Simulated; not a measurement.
# I(V) of Li(100) / 4 layers LiCl / Li(100)

How does Li(100) / 4 layers LiCl / Li(100) conduct as the bias rises, and where does the voltage fall?

Calculated with an electronic-structure code; plane-wave DFT, PBE+D3(BJ), PAW files; relaxation of a short slab with its lowest layers held, in the first sound run; inputs show where later runs differ.

## 1. The structure

The cell holds 16 atoms: 12 Li and 4 Cl. Its edges and angles: a = 3.510 Å, b = 3.510 Å, c = 39.283 Å, α = 90.0°, β = 90.0°, γ = 90.0°. It derives from LiCl and Li. Vacuum lies along c.

## 2. Relaxing the junction's middle

The distances at the junction aren't known in advance. A short slab of four layers a side finds them cheaply; its lowest layers are held. D3(BJ) dispersion is added in case the barrier binds weakly; it also acts between the metal's atoms, where it tends to overbind.

input.yaml

```yaml
crystal:
  lattice:
    - [3.51, 0.0, 0.0]
    - [0.0, 3.51, 0.0]
    - [0.0, 0.0, 39.282503611]
  atoms:
    - { symbol: Li, position: [0.5, 0.5, 0.1527397556] }
    - { symbol: Li, position: [0.0, 0.0, 0.1974161341] }
    - { symbol: Li, position: [0.5, 0.5, 0.2420925126] }
    - { symbol: Li, position: [0.0, 0.0, 0.2867688911] }
    - { symbol: Cl, position: [0.0, 0.0, 0.3605931063] }
    - { symbol: Li, position: [0.5, 0.5, 0.3605931063] }
    - { symbol: Cl, position: [0.5, 0.5, 0.4280744095] }
    - { symbol: Li, position: [0.0, 0.0, 0.4280744095] }
    - { symbol: Cl, position: [0.0, 0.0, 0.4955557127] }
    - { symbol: Li, position: [0.5, 0.5, 0.4955557127] }
    - { symbol: Cl, position: [0.5, 0.5, 0.5630370159] }
    - { symbol: Li, position: [0.0, 0.0, 0.5630370159] }
    - { symbol: Li, position: [0.5, 0.5, 0.6368612311] }
    - { symbol: Li, position: [0.0, 0.0, 0.6815376096] }
    - { symbol: Li, position: [0.5, 0.5, 0.7262139881] }
    - { symbol: Li, position: [0.0, 0.0, 0.7708903666] }
kpoints:
  mp_grid: { grid: [7, 7, 1] }
hamiltonian:
  xc: pbe
  dispersion: d3bj
scf:
  occupations: { method: fermi_dirac, width: 0.1 }
relax:
  f_tol: 0.03
  max_steps: 80
  constraints: [{ sites: [0, 1] }]
output:
  write_potential: true
  write_density: true
  volumetric_format: npy
```

Started as:

```
> dft run input.yaml --threads 8 --pin off --max-ram 14336MiB --backend cpu --events-out ev --progress --plain --runs-dir out
```

Numbers of over 12 decimals in the logs are rounded to 6 here.

The program printed:

```text
Warning: crystal.symmetry: narrowed to the stabiliser of the relax constraints — unitary ops 16 → 8; lowered at sites 0, 1, 14, 15 (the operations that carried what is held of a site onto what its image site leaves free; the constrained walk keeps no symmetry that its constraints do not admit)
Engine: dft, aarch64-unknown-linux-gnu
Pseudopotentials: kind: paw
Pseudopotential: Li, paw, valence charge 3, recommended cutoff 420 eV (normal), Li.paw
Pseudopotential: Cl, paw, valence charge 7, recommended cutoff 420 eV (normal), Cl.paw
Functional definition: PBE
  parameter kappa = 0.804
  parameter beta = 0.066725
  exchange = pbe_x(kappa = kappa, mu = beta*pi^2/3)
  correlation = pbe_c(beta = beta)
Crystal: 16 atoms, lattice volume = 483.964 Å³
Basis set: ecut = 420 eV, 9447 PW (Γ), exchange–correlation on 48×48×540 points (8 copies of the dense FFT grid, shifted against one another)
Bands: 48, of which v1, the nominal top of the filled ones, is band 32 counted from 1 (31 counted from 0)
Symmetry: 8 space group operations
k-points: 10 of 49
Non-local potential: Li, projectors of the file, l = 0: 3, l = 1: 2, l = 2: 1
Non-local potential: Cl, projectors of the file, l = 0: 2, l = 1: 2, l = 2: 2
PAW form: soft (Blöchl's): semilocal exchange-correlation on the pseudo side does not see the compensation charge
PAW one-centre angular grid: Li, 110 points (default); XC on 64 Gauss nodes
PAW one-centre angular grid: Cl, 110 points (default); XC on 64 Gauss nodes
Initial density: superposition of atomic densities (neutral atoms: chi_scale 0, normalization atom), corrected by the library's trained network
Initial wavefunctions: pseudopotential atomic-orbital guess
Functional: x = pbe(κ = 0.804, μ = 0.219515), c = pbe(β = 0.066725)
SCF iter   1: F=—  HF=-6790.184786 eV  |F-HF|=—  |Δ(HF+E_count)|=         —  Δρ=1.32e-3  dr2=4.48e-1  ethr=1.77e-3  ⟨swp⟩=12.0  Hψ=2847  notcnv=0  defer=11
preconditioner: auto → LDOS  [metal: Δε(μ)=0.166 eV  Ē_g=7.413 eV  σ=0.100 eV  W_gap=0.38  n_scr=60 (ndim 8)  ℏωp=9.5 eV  f_vac=0.294  D(μ)=4.89/eV (n_scr^D=16)  β→1.0]
SCF iter   2: F=—  HF=-6790.166430 eV  |F-HF|=—  |Δ(HF+E_count)|=   1.84e-2  Δρ=1.17e-3  dr2=3.29e-2  ethr=7.00e-4  ⟨swp⟩=2.5  Hψ=625  notcnv=0  defer=39
SCF iter   3: F=—  HF=-6790.163574 eV  |F-HF|=—  |Δ(HF+E_count)|=   2.86e-3  Δρ=7.04e-4  dr2=7.13e-3  ethr=5.14e-5  ⟨swp⟩=2.0  Hψ=691  notcnv=0  defer=39
SCF iter   4: F=—  HF=-6790.161617 eV  |F-HF|=—  |Δ(HF+E_count)|=   1.96e-3  Δρ=1.97e-4  dr2=6.83e-4  ethr=1.11e-5  ⟨swp⟩=2.0  Hψ=624  notcnv=0  defer=33
SCF iter   5: F=—  HF=-6790.161563 eV  |F-HF|=—  |Δ(HF+E_count)|=   5.48e-5  Δρ=1.02e-4  dr2=1.36e-4  ethr=1.07e-6  ⟨swp⟩=2.0  Hψ=600  notcnv=0  defer=33
SCF iter   6: F=-6790.161553 eV  HF=-6790.161551 eV  |F-HF|=2.01e-6  |Δ(HF+E_count)|=   1.20e-5  Δρ=2.83e-5  dr2=1.00e-5  ethr=3.52e-8  ⟨swp⟩=9.0  Hψ=3143  notcnv=0
SCF 1 converged in 6 iterations: F = -6790.161553 eV  dr2 = 1.00e-5
  greatest PAW one-centre occupation: 1.000 electrons in one spin orbital (limit 2), on the Li atom at site 15 (counted from 0), in its partial waves of l = 0
relax step   1: F+E_penalty+E_count = -6790.16155273 eV  Δ(F+E_penalty+E_count) = +0.000e0 eV  max|allowed force component| = 1.644e-1 eV/Å  Δτ_max = 0.0000 Å  (6 SCF iters, dr2 threshold 2.25e-5 eV, accepted)
Initial density: handed on by an earlier stage of this run
Initial wavefunctions: those handed on with the density
iter 1 solved again at ethr=7.06e-4 eV; its pass at ethr=3.10e-3 eV (dr2=4.52e-1 eV) is discarded
SCF iter   1: F=—  HF=-6790.240843 eV  |F-HF|=—  |Δ(HF+E_count)|=         —  Δρ=1.72e-3  dr2=4.54e-1  ethr=7.06e-4  ⟨swp⟩=1.0  Hψ=1698  notcnv=0  defer=35
preconditioner: auto → LDOS  [metal: Δε(μ)=0.039 eV  Ē_g=7.598 eV  σ=0.100 eV  W_gap=0.10  n_scr=60 (ndim 8)  ℏωp=9.5 eV  f_vac=0.297  D(μ)=4.91/eV (n_scr^D=16)  β→1.0]
SCF iter   2: F=—  HF=-6790.219475 eV  |F-HF|=—  |Δ(HF+E_count)|=   2.14e-2  Δρ=1.23e-3  dr2=2.72e-2  ethr=7.06e-4  ⟨swp⟩=2.8  Hψ=714  notcnv=0  defer=35
SCF iter   3: F=—  HF=-6790.216706 eV  |F-HF|=—  |Δ(HF+E_count)|=   2.77e-3  Δρ=9.05e-4  dr2=1.34e-2  ethr=4.24e-5  ⟨swp⟩=2.5  Hψ=885  notcnv=0  defer=30
SCF iter   4: F=—  HF=-6790.213853 eV  |F-HF|=—  |Δ(HF+E_count)|=   2.85e-3  Δρ=2.14e-4  dr2=1.08e-3  ethr=2.10e-5  ⟨swp⟩=2.0  Hψ=557  notcnv=0  defer=30
SCF iter   5: F=—  HF=-6790.213819 eV  |F-HF|=—  |Δ(HF+E_count)|=   3.42e-5  Δρ=1.32e-4  dr2=2.80e-4  ethr=1.68e-6  ⟨swp⟩=2.0  Hψ=617  notcnv=0  defer=31
SCF iter   6: F=—  HF=-6790.213758 eV  |F-HF|=—  |Δ(HF+E_count)|=   6.11e-5  Δρ=2.75e-5  dr2=9.26e-6  ethr=4.37e-7  ⟨swp⟩=2.0  Hψ=575  notcnv=0  defer=31
SCF iter   7: F=—  HF=-6790.213763 eV  |F-HF|=—  |Δ(HF+E_count)|=   5.93e-6  Δρ=1.10e-5  dr2=1.91e-6  ethr=2.64e-9  ⟨swp⟩=10.4  Hψ=3161  notcnv=0
SCF iter   8: F=-6790.213764 eV  HF=-6790.213764 eV  |F-HF|=2.39e-7  |Δ(HF+E_count)|=   6.90e-7  Δρ=6.16e-6  dr2=4.28e-7  ethr=2.64e-9  ⟨swp⟩=9.2  Hψ=2725  notcnv=0
SCF 2 converged in 8 iterations: F = -6790.213764 eV  dr2 = 4.28e-7
relax step   2: F+E_penalty+E_count = -6790.21376390 eV  Δ(F+E_penalty+E_count) = -5.221e-2 eV  max|allowed force component| = 7.576e-2 eV/Å  Δτ_max = 0.1943 Å  (8 SCF iters, dr2 threshold 1.69e-6 eV, accepted)
iter 1 solved again at ethr=1.05e-3 eV; its pass at ethr=3.10e-3 eV (dr2=6.74e-1 eV) is discarded
SCF iter   1: F=—  HF=-6790.277275 eV  |F-HF|=—  |Δ(HF+E_count)|=         —  Δρ=1.98e-3  dr2=6.79e-1  ethr=1.05e-3  ⟨swp⟩=1.0  Hψ=1707  notcnv=0  defer=27
preconditioner: auto → LDOS  [metal: Δε(μ)=0.055 eV  Ē_g=7.776 eV  σ=0.100 eV  W_gap=0.14  n_scr=60 (ndim 8)  ℏωp=9.5 eV  f_vac=0.302  D(μ)=4.82/eV (n_scr^D=16)  β→1.0]
SCF iter   2: F=—  HF=-6790.256151 eV  |F-HF|=—  |Δ(HF+E_count)|=   2.11e-2  Δρ=1.42e-3  dr2=3.64e-2  ethr=1.05e-3  ⟨swp⟩=2.9  Hψ=608  notcnv=0  defer=27
SCF iter   3: F=—  HF=-6790.249571 eV  |F-HF|=—  |Δ(HF+E_count)|=   6.58e-3  Δρ=7.00e-4  dr2=9.08e-3  ethr=5.69e-5  ⟨swp⟩=2.6  Hψ=879  notcnv=0  defer=28
SCF iter   4: F=—  HF=-6790.248021 eV  |F-HF|=—  |Δ(HF+E_count)|=   1.55e-3  Δρ=2.44e-4  dr2=1.83e-3  ethr=1.42e-5  ⟨swp⟩=2.0  Hψ=561  notcnv=0  defer=28
SCF iter   5: F=—  HF=-6790.247909 eV  |F-HF|=—  |Δ(HF+E_count)|=   1.12e-4  Δρ=1.08e-4  dr2=2.07e-4  ethr=2.87e-6  ⟨swp⟩=2.0  Hψ=560  notcnv=0  defer=28
SCF iter   6: F=—  HF=-6790.247884 eV  |F-HF|=—  |Δ(HF+E_count)|=   2.48e-5  Δρ=2.58e-5  dr2=9.89e-6  ethr=3.23e-7  ⟨swp⟩=2.0  Hψ=585  notcnv=0  defer=28
SCF iter   7: F=—  HF=-6790.247790 eV  |F-HF|=—  |Δ(HF+E_count)|=   9.37e-5  Δρ=1.18e-5  dr2=1.70e-6  ethr=1.55e-8  ⟨swp⟩=2.0  Hψ=817  notcnv=0  defer=28
[...]
relax step  10: F+E_penalty+E_count = -6790.37557218 eV  Δ(F+E_penalty+E_count) = -1.187e-2 eV  max|allowed force component| = 1.393e-1 eV/Å  Δτ_max = 0.1916 Å  (7 SCF iters, dr2 threshold 1.69e-5 eV, accepted)
relax step  11: F+E_penalty+E_count = -6790.39852340 eV  Δ(F+E_penalty+E_count) = -2.295e-2 eV  max|allowed force component| = 3.406e-2 eV/Å  Δτ_max = 0.1924 Å  (7 SCF iters, dr2 threshold 1.94e-5 eV, accepted)
relax step  12: F+E_penalty+E_count = -6790.41108933 eV  Δ(F+E_penalty+E_count) = -1.257e-2 eV  max|allowed force component| = 4.618e-2 eV/Å  Δτ_max = 0.1989 Å  (10 SCF iters, accepted)
relax step  13: F+E_penalty+E_count = -6790.41816797 eV  Δ(F+E_penalty+E_count) = -7.079e-3 eV  max|allowed force component| = 4.538e-2 eV/Å  Δτ_max = 0.1932 Å  (10 SCF iters, accepted)
relax step  14: F+E_penalty+E_count = -6790.42042822 eV  Δ(F+E_penalty+E_count) = -2.260e-3 eV  max|allowed force component| = 3.465e-2 eV/Å  Δτ_max = 0.0627 Å  (6 SCF iters, dr2 threshold 1.99e-6 eV, accepted)
relax step  15: F+E_penalty+E_count = -6790.42601162 eV  Δ(F+E_penalty+E_count) = -5.583e-3 eV  max|allowed force component| = 3.854e-2 eV/Å  Δτ_max = 0.1778 Å  (9 SCF iters, accepted)
relax step  16: F+E_penalty+E_count = -6790.43047984 eV  Δ(F+E_penalty+E_count) = -4.468e-3 eV  max|allowed force component| = 6.240e-2 eV/Å  Δτ_max = 0.1919 Å  (9 SCF iters, accepted)
relax step  17: F+E_penalty+E_count = -6790.41606602 eV  Δ(F+E_penalty+E_count) = +1.441e-2 eV  max|allowed force component| = 1.427e-1 eV/Å  Δτ_max = 0.1855 Å  (8 SCF iters, dr2 threshold 3.89e-6 eV, rejected (line search))
SCF iter   1: F=—  HF=-6790.443825 eV  |F-HF|=—  |Δ(HF+E_count)|=         —  Δρ=1.79e-3  dr2=8.54e-2  ethr=1.76e-3  ⟨swp⟩=3.7  Hψ=1185  notcnv=0  defer=27
preconditioner: auto → LDOS  [metal: Δε(μ)=0.033 eV  Ē_g=7.892 eV  σ=0.100 eV  W_gap=0.08  n_scr=60 (ndim 8)  ℏωp=9.5 eV  f_vac=0.356  D(μ)=4.70/eV (n_scr^D=16)  β→1.0]
SCF iter   2: F=—  HF=-6790.441315 eV  |F-HF|=—  |Δ(HF+E_count)|=   2.51e-3  Δρ=1.57e-3  dr2=3.59e-2  ethr=1.33e-4  ⟨swp⟩=2.2  Hψ=795  notcnv=0  defer=41
SCF iter   3: F=—  HF=-6790.433799 eV  |F-HF|=—  |Δ(HF+E_count)|=   7.52e-3  Δρ=6.27e-4  dr2=5.64e-3  ethr=5.61e-5  ⟨swp⟩=2.0  Hψ=644  notcnv=0  defer=41
SCF iter   4: F=—  HF=-6790.432425 eV  |F-HF|=—  |Δ(HF+E_count)|=   1.37e-3  Δρ=1.51e-4  dr2=3.17e-4  ethr=8.81e-6  ⟨swp⟩=2.0  Hψ=556  notcnv=0  defer=41
SCF iter   5: F=—  HF=-6790.432445 eV  |F-HF|=—  |Δ(HF+E_count)|=   1.94e-5  Δρ=8.78e-5  dr2=1.28e-4  ethr=4.95e-7  ⟨swp⟩=2.0  Hψ=592  notcnv=0  defer=41
SCF iter   6: F=—  HF=-6790.432428 eV  |F-HF|=—  |Δ(HF+E_count)|=   1.71e-5  Δρ=2.55e-5  dr2=9.22e-6  ethr=2.00e-7  ⟨swp⟩=2.0  Hψ=567  notcnv=0  defer=41
SCF iter   7: F=—  HF=-6790.432362 eV  |F-HF|=—  |Δ(HF+E_count)|=   6.52e-5  Δρ=1.31e-5  dr2=2.57e-6  ethr=1.44e-8  ⟨swp⟩=2.0  Hψ=808  notcnv=0  defer=35
SCF iter   8: F=—  HF=-6790.432363 eV  |F-HF|=—  |Δ(HF+E_count)|=   3.18e-7  Δρ=4.58e-6  dr2=5.45e-7  ethr=4.02e-9  ⟨swp⟩=2.0  Hψ=585  notcnv=0  defer=35
SCF iter   9: F=—  HF=-6790.432363 eV  |F-HF|=—  |Δ(HF+E_count)|=   1.99e-7  Δρ=2.89e-6  dr2=1.13e-7  ethr=8.52e-10  ⟨swp⟩=2.0  Hψ=577  notcnv=0  defer=35
SCF iter  10: F=-6790.432363 eV  HF=-6790.432363 eV  |F-HF|=4.47e-9  |Δ(HF+E_count)|=   2.34e-8  Δρ=9.00e-7  dr2=9.32e-9  ethr=1.56e-10  ⟨swp⟩=8.1  Hψ=2456  notcnv=0
SCF 18 converged in 10 iterations: F = -6790.432363 eV  dr2 = 9.32e-9
relax step  18: F+E_penalty+E_count = -6790.43236299 eV  Δ(F+E_penalty+E_count) = -1.883e-3 eV  max|allowed force component| = 1.212e-2 eV/Å  Δτ_max = 0.0383 Å  (10 SCF iters, accepted)
NSCF: frozen V_eff on 10 k-points
the band table was solved once a step of the walk had ended and its energy, with any forces and stress, was formed, with the checks that follow a solve (2936 applications of the Hamiltonian). They found nothing against the state; the energy, forces and stress were not computed again (output.eigenvalues in the input reference)
WARN: The output density's exchange-correlation potential varies sharply where the density is thin. Do not read a vacuum level from v_tot or v_xc, or from such a field of the output density. On a cell that repeats whose density bears no net charge and no dipole along the vacuum's axis use v_es (v_loc + v_h of the components); under efield.dipole_correction with no amplitude use v_es + v_field, which holds any externa [...]
SCF converged after 10 iterations
Free energy (F): -6790.432363 eV
Harris-Foulkes:  -6790.432363 eV  (|F-HF|=4.47e-9)
Internal energy: -6790.276282 eV  (E = F + TS)
E sigma→0 (E₀):  -6790.354323 eV
Entropy (-TS):   -0.156081 eV (-9.755 meV/atom)
Fermi energy:    1.065126 eV
--- Per-component energies (eV) ---
  E_band       = -1361.704498
  E_kinetic    = 907.567596
  E_local      = -50843.821167  (includes V_loc(G=0)·N_el)
  E_nonlocal   = -284.596523
  E_hartree    = 24825.608509
  E_xc         = -555.599365
  E_vxc        = -651.961562  (∫ρ·V_xc dr)
  E_paw        = -2889.868395  (= ΣΔE_a)
  E_vpaw       = -140.101213  (= ΣTr[D̂ρ^β])
  E_aug_tail   = 0.000549  (compensation charges beyond the density's cutoff)
  E_ewald      = 22053.411673
  E_disp       = -2.979159  (pairwise vdW)
  E_smearing   = -0.156081  (= −TS)
  E_closure    = 0.000000  (closes the sum)
  Σ components = -6790.432363   (vs F -6790.432363, Δ=0.00e0)
--- Forces (eV/Å), atoms counted from 1 ---
  atom   1  Li     0.00000000     0.00000000     0.06292675
  atom   2  Li     0.00000000     0.00000000    -0.07030461
  atom   3  Li     0.00000000     0.00000000    -0.00056337
  atom   4  Li     0.00000000     0.00000000     0.00534124
  atom   5  Cl    -0.00000000     0.00000000    -0.00100674
  atom   6  Li    -0.00000000     0.00000000     0.00128597
  atom   7  Cl    -0.00000000     0.00000000     0.00049647
  atom   8  Li    -0.00000000     0.00000000    -0.00345319
  atom   9  Cl     0.00000000     0.00000000     0.00421715
  atom  10  Li    -0.00000000     0.00000000     0.00191420
  atom  11  Cl     0.00000000     0.00000000     0.01211571
  atom  12  Li    -0.00000000     0.00000000    -0.00808172
  atom  13  Li     0.00000000     0.00000000    -0.00516099
  atom  14  Li     0.00000000     0.00000000     0.00177254
  atom  15  Li    -0.00000000     0.00000000    -0.00166437
  atom  16  Li    -0.00000000     0.00000000     0.00015914
  max |Σ_I F_I| component: 5.84e-6 eV/Å
--- Band table (eV; the first three rows and the last of 10) ---
  k-point 0: bands = [... 28 lower, -2.1078, -2.1000, -0.8310, -0.8202, 0.8733, 0.8901, 2.4404, 2.5226, ... 12 higher]
  k-point 1: bands = [... 28 lower, -1.9272, -1.9192, -0.6493, -0.6414, 1.0541, 1.0646, 2.6305, 2.6809, ... 12 higher]
  k-point 2: bands = [... 28 lower, -1.3875, -1.3781, -0.1340, -0.1315, 1.4577, 1.4628, 2.3120, 2.3223, ... 12 higher]
  k-point 9: bands = [... 28 lower, 0.9517, 0.9668, 1.5698, 1.5879, 2.2903, 2.3096, 3.1348, 3.1714, ... 12 higher]
--- Relaxed structure (18 steps of the walk, 17 accepted, 0 SCFs on fresh bases) ---
  F+E_penalty+E_count = -6790.43236299 eV   max|allowed force component| = 1.212e-2 eV/Å
  atoms:
    - { symbol: Li, position: [0.5, 0.5, 0.1527397556] }
    - { symbol: Li, position: [0.0, 0.0, 0.1974161341] }
    - { symbol: Li, position: [0.5, 0.5, 0.233476] }
    - { symbol: Li, position: [0, 0.0, 0.274257] }
    - { symbol: Cl, position: [0, 0.0, 0.334796] }
    - { symbol: Li, position: [0.5, 0.5, 0.333136] }
    - { symbol: Cl, position: [0.5, 0.5, 0.399338] }
    - { symbol: Li, position: [0, 0.0, 0.400499] }
    - { symbol: Cl, position: [0, 0.0, 0.464520] }
    - { symbol: Li, position: [0.5, 0.5, 0.463800] }
    - { symbol: Cl, position: [0.5, 0.5, 0.529098] }
    - { symbol: Li, position: [0, 0.0, 0.531762] }
    - { symbol: Li, position: [0.5, 0.5, 0.589770] }
    - { symbol: Li, position: [0, 0.0, 0.630537] }
    - { symbol: Li, position: [0.5, 0.5, 0.667114] }
    - { symbol: Li, position: [0, 0.0, 0.709648] }
```

It took 44 s on 8 threads of Arm Neoverse V2, shared host; peak memory 1.2 GiB; 5.5 min of CPU time.

Step by step:

| step | energy less that of the first step (eV) | largest force component (eV/Å) |
| --- | --- | --- |
| 1 | 0.0000 | 0.1644 |
| 2 | -0.0522 | 0.0758 |
| 3 | -0.0862 | 0.0674 |
| 4 | -0.1138 | 0.0814 |
| 5 | -0.1390 | 0.0428 |
| 6 | -0.1581 | 0.0321 |
| 7 | -0.1741 | 0.0301 |
| 8 | -0.1919 | 0.0429 |
| 9 | -0.2021 | 0.1301 |
| 10 | -0.2140 | 0.1393 |
| 11 | -0.2370 | 0.0341 |
| 12 | -0.2495 | 0.0462 |
| 13 | -0.2566 | 0.0454 |
| 14 | -0.2589 | 0.0347 |
| 15 | -0.2645 | 0.0385 |
| 16 | -0.2689 | 0.0624 |
| 17 | -0.2545 | 0.1427 |
| 18 | -0.2708 | 0.0121 |

Relaxation step 17 was tried and not accepted.

The atoms that moved most (Å):

| atom | dx | dy | dz | length |
| --- | --- | --- | --- | --- |
| Li16 | 0.000 | 0.000 | -2.406 | 2.406 |
| Li15 | 0.000 | 0.000 | -2.322 | 2.322 |
| Li14 | 0.000 | 0.000 | -2.003 | 2.003 |
| Li13 | 0.000 | 0.000 | -1.850 | 1.850 |
| Cl11 | 0.000 | 0.000 | -1.333 | 1.333 |
| Li10 | 0.000 | 0.000 | -1.247 | 1.247 |
| Li12 | 0.000 | 0.000 | -1.229 | 1.229 |
| Cl9 | 0.000 | 0.000 | -1.219 | 1.219 |

Numbers from this step:

```yaml
free_energy: -6790.4324 eV
energy_at_zero_smearing: -6790.3543 eV
fermi_energy: 1.065 eV
```

One spacing between layers goes from 2.90 Å at the start to 2.28 Å. The largest force component on a free atom ends at 0.012 eV/Å, under the tolerance of 0.03, after 18 steps.

(Continued in part 2 of 2.)

[Logs are printed without paths, hosts, clocks, repeated set-up lines and the standing remarks that a program may print on its own settings, such as how far it seeks lower states.]

[Hosts, paths, dates, database ids (printed as entryN), source tags and the programs' standing remarks are cut or masked in the printed files.]
